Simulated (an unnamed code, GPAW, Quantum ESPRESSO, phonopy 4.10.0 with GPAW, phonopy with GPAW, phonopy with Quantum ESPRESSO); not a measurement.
# SrAl3 (Pm-3m): frozen phonons in the unit cell, part 2 of 2

Is this structure of SrAl3 (Pm-3m) stable at the zone centre, and do the programs agree?

Quantum ESPRESSO 7.5; DFT LDA, scalar-relativistic, plane waves, JTH PAW pseudopotentials (first level; the others are named where they enter).

So far. Step 5 (From forces to phonons, Quantum ESPRESSO LDA (own cell)): The lowest optical mode at Γ lies at 86 cm⁻¹. Step 7 (Forces on displaced atoms, GPAW LDA (own cell)): The largest force components lie between 0.053 and 0.16 eV/Å.

The structure was built from a prototype and need not be the compound's stable phase.

## (8) Force constants by phonopy, GPAW LDA (own cell)

Level of this step: DFT LDA, scalar-relativistic, plane waves, GPAW PAW setups (phonopy 4.10.0 with GPAW).

The input, phonons.py:

```python
import numpy as np
import phonopy

ph = phonopy.load('phonopy_disp.yaml', produce_fc=False, is_nac=False)
f = np.load('forces.npy')
ph.forces = f - f.mean(axis=1, keepdims=True)
ph.produce_force_constants()
ph.symmetrize_force_constants()
ph.run_qpoints([[0, 0, 0]])
print('THz', np.round(ph.qpoints.frequencies[0], 3))
ph.set_irreps([0, 0, 0], degeneracy_tolerance=0.05)
ph.show_irreps()
```

Launch:

```
python phonons.py
```

Output:

```text
THz [0.    0.    0.    2.378 2.378 2.378 5.661 5.661 5.661 7.431 7.431 7.431]

-------------------------------
  Irreducible representations
-------------------------------
q-point: [0. 0. 0.]
Point group: m-3m
Point group at q-point: m-3m

Original rotation matrices:

     1         2         3         4         5         6
 --------  --------  --------  --------  --------  --------
  1  0  0  -1  0  0   0 -1  0   0  1  0  -1  0  0   1  0  0
  0  1  0   0 -1  0   1  0  0  -1  0  0   0 -1  0   0  1  0
  0  0  1   0  0 -1   0  0  1   0  0 -1   0  0  1   0  0 -1

     7         8         9        10        11        12
 --------  --------  --------  --------  --------  --------
  0  1  0   0 -1  0   1  0  0  -1  0  0   0 -1  0   0  1  0
 -1  0  0   1  0  0   0 -1  0   0  1  0  -1  0  0   1  0  0
  0  0  1   0  0 -1   0  0 -1   0  0  1   0  0 -1   0  0  1

    13        14        15        16        17        18
 --------  --------  --------  --------  --------  --------
 -1  0  0   1  0  0   0  1  0   0 -1  0   0  0  1   0  0 -1
  0  1  0   0 -1  0   1  0  0  -1  0  0   1  0  0  -1  0  0
  0  0 -1   0  0  1   0  0 -1   0  0  1   0  1  0   0 -1  0

    19        20        21        22        23        24
 --------  --------  --------  --------  --------  --------
  0  0  1   0  0 -1   0  0  1   0  0 -1   0  0  1   0  0 -1
  0 -1  0   0  1  0  -1  0  0   1  0  0   0  1  0   0 -1  0
  1  0  0  -1  0  0   0 -1  0   0  1  0  -1  0  0   1  0  0

    25        26        27        28        29        30
 --------  --------  --------  --------  --------  --------
  0  0 -1   0  0  1   0  0 -1   0  0  1   0  0 -1   0  0  1
  1  0  0  -1  0  0   0 -1  0   0  1  0  -1  0  0   1  0  0
  0 -1  0   0  1  0  -1  0  0   1  0  0   0  1  0   0 -1  0

    31        32        33        34        35        36
 --------  --------  --------  --------  --------  --------
  0  0 -1   0  0  1   0  1  0   0 -1  0   1  0  0  -1  0  0
[...]
37        38        39        40        41        42
 --------  --------  --------  --------  --------  --------
[...]
43        44        45        46        47        48
 --------  --------  --------  --------  --------  --------
[...]
Transformation matrix:

 1.000  0.000  0.000
 0.000  1.000  0.000
 0.000  0.000  1.000

Rotation matrices after transformation matrix:

     E         i        C4        S4       C4^2       sgh
 --------  --------  --------  --------  --------  --------
[...]
C4        S4       C4^2       sgh       C2        sgd
 --------  --------  --------  --------  --------  --------
[...]
C4^2       sgh       C2        sgd       C3        S6
 --------  --------  --------  --------  --------  --------
[...]
C2        sgd       C3        S6        C4        S4
 --------  --------  --------  --------  --------  --------
[...]
C3        S6        C2        sgd       C3        S6
 --------  --------  --------  --------  --------  --------
[...]
C4        S4        C3        S6        C4        S4
 --------  --------  --------  --------  --------  --------
[...]
0  1  0   0 -1  0   0  0  1   0  0 -1   0  0  1   0  0 -1
  1  0  0  -1  0  0   1  0  0  -1  0  0   0 -1  0   0  1  0

    C3        S6        C2        sgd       C3        S6
 --------  --------  --------  --------  --------  --------
  0 -1  0   0  1  0  -1  0  0   1  0  0   0 -1  0   0  1  0
  0  0  1   0  0 -1   0  0  1   0  0 -1   0  0 -1   0  0  1
 -1  0  0   1  0  0   0  1  0   0 -1  0   1  0  0  -1  0  0

    C2        sgd       C3        S6        C4        S4
 --------  --------  --------  --------  --------  --------
 -1  0  0   1  0  0   0  1  0   0 -1  0   1  0  0  -1  0  0
  0  0 -1   0  0  1   0  0 -1   0  0  1   0  0 -1   0  0  1
  0 -1  0   0  1  0  -1  0  0   1  0  0   0  1  0   0 -1  0

Character table:

  1 (  -0.000): T1u
    ( 3,   0.0) ( 3, 180.0) ( 1,   0.0) ( 1, 180.0) ( 1, 180.0) ( 1,   0.0)
    ( 1,   0.0) ( 1, 180.0) ( 1, 180.0) ( 1,   0.0) ( 1, 180.0) ( 1,   0.0)
    ( 1, 180.0) ( 1,   0.0) ( 1, 180.0) ( 1,   0.0) ( 0,   0.0) ( 0,   0.0)
    ( 1, 180.0) ( 1,   0.0) ( 0,   0.0) ( 0,   0.0) ( 1,   0.0) ( 1, 180.0)
    ( 0,   0.0) ( 0,   0.0) ( 1, 180.0) ( 1,   0.0) ( 0,   0.0) ( 0,   0.0)
    ( 1,   0.0) ( 1, 180.0) ( 0,   0.0) ( 0,   0.0) ( 1,   0.0) ( 1, 180.0)
    ( 0,   0.0) ( 0,   0.0) ( 1, 180.0) ( 1,   0.0) ( 0,   0.0) ( 0,   0.0)
    ( 1, 180.0) ( 1,   0.0) ( 0,   0.0) ( 0,   0.0) ( 1,   0.0) ( 1, 180.0)

  4 (   2.378): T1u
    ( 3,   0.0) ( 3, 180.0) ( 1,   0.0) ( 1, 180.0) ( 1, 180.0) ( 1,   0.0)
    ( 1,   0.0) ( 1, 180.0) ( 1, 180.0) ( 1,   0.0) ( 1, 180.0) ( 1,   0.0)
    ( 1, 180.0) ( 1,   0.0) ( 1, 180.0) ( 1,   0.0) ( 0,   0.0) ( 0,   0.0)
    ( 1, 180.0) ( 1,   0.0) ( 0,   0.0) ( 0,   0.0) ( 1,   0.0) ( 1, 180.0)
    ( 0,   0.0) ( 0,   0.0) ( 1, 180.0) ( 1,   0.0) ( 0,   0.0) ( 0,   0.0)
    ( 1,   0.0) ( 1, 180.0) ( 0,   0.0) ( 0,   0.0) ( 1,   0.0) ( 1, 180.0)
    ( 0,   0.0) ( 0,   0.0) ( 1, 180.0) ( 1,   0.0) ( 0,   0.0) ( 0,   0.0)
    ( 1, 180.0) ( 1,   0.0) ( 0,   0.0) ( 0,   0.0) ( 1,   0.0) ( 1, 180.0)

  7 (   5.661): T2u
[...]
10 (   7.431): T1u
    ( 3,   0.0) ( 3, 180.0) ( 1,   0.0) ( 1, 180.0) ( 1, 180.0) ( 1,   0.0)
    ( 1,   0.0) ( 1, 180.0) ( 1, 180.0) ( 1,   0.0) ( 1, 180.0) ( 1,   0.0)
    ( 1, 180.0) ( 1,   0.0) ( 1, 180.0) ( 1,   0.0) ( 0,   0.0) ( 0,   0.0)
    ( 1, 180.0) ( 1,   0.0) ( 0,   0.0) ( 0,   0.0) ( 1,   0.0) ( 1, 180.0)
    ( 0,   0.0) ( 0,   0.0) ( 1, 180.0) ( 1,   0.0) ( 0,   0.0) ( 0,   0.0)
    ( 1,   0.0) ( 1, 180.0) ( 0,   0.0) ( 0,   0.0) ( 1,   0.0) ( 1, 180.0)
    ( 0,   0.0) ( 0,   0.0) ( 1, 180.0) ( 1,   0.0) ( 0,   0.0) ( 0,   0.0)
    ( 1, 180.0) ( 1,   0.0) ( 0,   0.0) ( 0,   0.0) ( 1,   0.0) ( 1, 180.0)
```

Worked out from the results:

```yaml
highest_optical_zone_centre_mode_no_lo_to_term: 247.9 cm⁻¹
lowest_optical_zone_centre_mode: 79.31 cm⁻¹
```

No LO-TO term; unit eigenvectors of the mass-weighted matrix. The modes at Γ (shares of kinetic energy by element, %):

```csv
mode,frequency (cm⁻¹),symmetry,Sr %,Al %
1,0.0,T1u,52,48
2,0.0,T1u,52,48
3,0.0,T1u,52,48
4,79.3,T1u,9,91
5,79.3,T1u,9,91
6,79.3,T1u,9,91
7,188.8,T2u,0,100
8,188.8,T2u,0,100
9,188.8,T2u,0,100
10,247.9,T1u,39,61
11,247.9,T1u,39,61
12,247.9,T1u,39,61
```

The highest optical mode goes from 248.9 cm⁻¹ in the first level to 247.9 cm⁻¹, in a cell 0.9 % larger.

## (9) Side by side: Quantum ESPRESSO LDA JTH PAW 40 (own cell) and GPAW LDA 500 (own cell)

Both runs label their modes, so like is set beside like.

Worked out from the results:

* root-mean-square difference: 4.24 cm⁻¹
* largest difference: 7.17 cm⁻¹

Optical modes, paired by symmetry label. Frequencies side by side, by row:

```csv
q (reciprocal lattice),mode,Quantum ESPRESSO LDA JTH PAW 40 (own cell) (cm⁻¹),GPAW LDA 500 (own cell) (cm⁻¹)
0 0 0,4,86.48,79.31
0 0 0,5,86.48,79.31
0 0 0,6,86.48,79.31
0 0 0,7,190,188.8
0 0 0,8,190,188.8
0 0 0,9,190,188.8
0 0 0,10,248.9,247.9
0 0 0,11,248.9,247.9
0 0 0,12,248.9,247.9
```

The largest difference on the solved modes is 7.2 cm⁻¹, 2.9 % of the first level's highest frequency, on a mode that goes from 86 to 79 cm⁻¹.

## (10) Forces on displaced atoms, GPAW LDA szp(dzp)

Atomic orbitals (szp(dzp)) on a grid make a smaller and less complete basis than plane waves.

This step: DFT LDA, scalar-relativistic, numerical atomic orbitals (szp(dzp)), GPAW PAW setups (GPAW 26.7.0).

The input, forces.py:

```python
import os
import numpy as np
from ase.io import read, write
from gpaw import GPAW, FermiDirac
from glob import glob
from ase.parallel import parprint, world

def calculator(label):
    return GPAW(mode='lcao', basis='szp(dzp)', h=0.14, xc='LDA', kpts={'size': (10, 10, 10), 'gamma': True},
                occupations=FermiDirac(0.1), convergence={'density': 1e-7}, maxiter=200, txt=label + '.txt')

forces = []
for name in sorted(glob('POSCAR-*')):
    atoms = read(name, format='vasp')
    atoms.calc = calculator(name.replace('POSCAR', 'disp'))
    forces.append(atoms.get_forces())
    parprint(name, 'energy', round(atoms.get_potential_energy(), 6), 'eV  largest force', round(float(abs(forces[-1]).max()), 5), 'eV/A', flush=True)
if world.rank == 0:
    np.save('forces.npy', np.array(forces))
```

The input, POSCAR:

```
Sr Al
 1.0000000000000000
     4.3781203999999985    0.0000000000000000    0.0000000000000000
     0.0000000000000000    4.3781203999999985    0.0000000000000000
     0.0000000000000000    0.0000000000000000    4.3781203999999985
 Sr  Al 
   1   3
Direct
  0.0000000000000000  0.0000000000000000  0.0000000000000000
  0.0000000000000000  0.5000000000000000  0.5000000000000000
  0.5000000000000000  0.0000000000000000  0.5000000000000000
  0.5000000000000000  0.5000000000000000  0.0000000000000000
```

The input, displace.py:

```python
import phonopy
from phonopy.interface.calculator import read_crystal_structure, write_supercells_with_displacements

cell, info = read_crystal_structure('POSCAR', interface_mode='vasp')
ph = phonopy.Phonopy(cell, supercell_matrix=[1, 1, 1], primitive_matrix='P')
ph.generate_displacements(distance=0.02)
write_supercells_with_displacements('vasp', ph.supercell, ph.supercells_with_displacements)
ph.save('phonopy_disp.yaml')
print(len(ph.supercells_with_displacements), 'displaced supercells of', len(ph.supercell), 'atoms')
```

Launch:

```
python displace.py
mpirun -n 2 gpaw python forces.py
```

Output:

```text

```

The run was cut off at its time limit.

The time allotted to this level ran out, so this level gives no phonons.

## (11) The ladder

Results are set side by side.

Optical modes at the zone centre, no LO-TO term. Levels:

```csv
level,volume (Å³/atom),highest (cm⁻¹),median (cm⁻¹),lowest optical (cm⁻¹),imaginary modes
Quantum ESPRESSO LDA JTH PAW 40 (own cell),20.98,248.9,190,86.5,0
GPAW LDA 500 (own cell),21.17,247.9,188.8,79.3,0
```

The highest mode spans 247.9 to 248.9 cm⁻¹ over the rows.

## (12) What came out

| Quantity | Value |
| --- | --- |
| space group after relaxation | Pm-3m |
| highest and lowest optical mode, Quantum ESPRESSO LDA JTH PAW 40 (own cell) | 249 and 86 cm⁻¹ |
| highest and lowest optical mode, GPAW LDA 500 (own cell) | 248 and 79 cm⁻¹ |
| highest optical zone-centre mode (no LO-TO term) (first level) | 248.9 cm⁻¹ |

In words: With Quantum ESPRESSO LDA the optical modes of SrAl3 at the zone centre run from 86 to 249 cm⁻¹, so it is stable at Γ. Each in its own relaxed cell, GPAW LDA 500 misses Quantum ESPRESSO LDA JTH PAW 40 by 1.7 % of its highest frequency (root mean square). No phonons were obtained from GPAW LDA szp(dzp). No row of the table has an imaginary mode at the zone centre; other wavevectors were not solved. These are harmonic frequencies at zero temperature: anharmonic shifts and linewidths and thermal expansion are left out. In a metal the frequencies hang on the k mesh and the smearing, most of all near Kohn anomalies. The runs are without spin polarisation, although the cell has an odd electron count or an open d or f shell, so a magnetic state was not tested. The unnamed code's run uses PAW files made for PBE under another functional. The structure is a hypothetical one, built on a prototype. The electrons are smeared by 0.1 eV in the forces, which acts like an electron temperature; in a metal or semimetal, modes can move by several per cent with it and with the k mesh.

[Host names and launcher messages were left out of these logs when they were recorded.]

[Logs are printed without paths, hosts, clocks, repeated set-up lines and the standing remarks that a program may print on its own settings, such as how far it seeks lower states.]

[Hosts, paths, dates, database ids (printed as entryN), source tags and the programs' standing remarks are cut or masked in the printed files.]
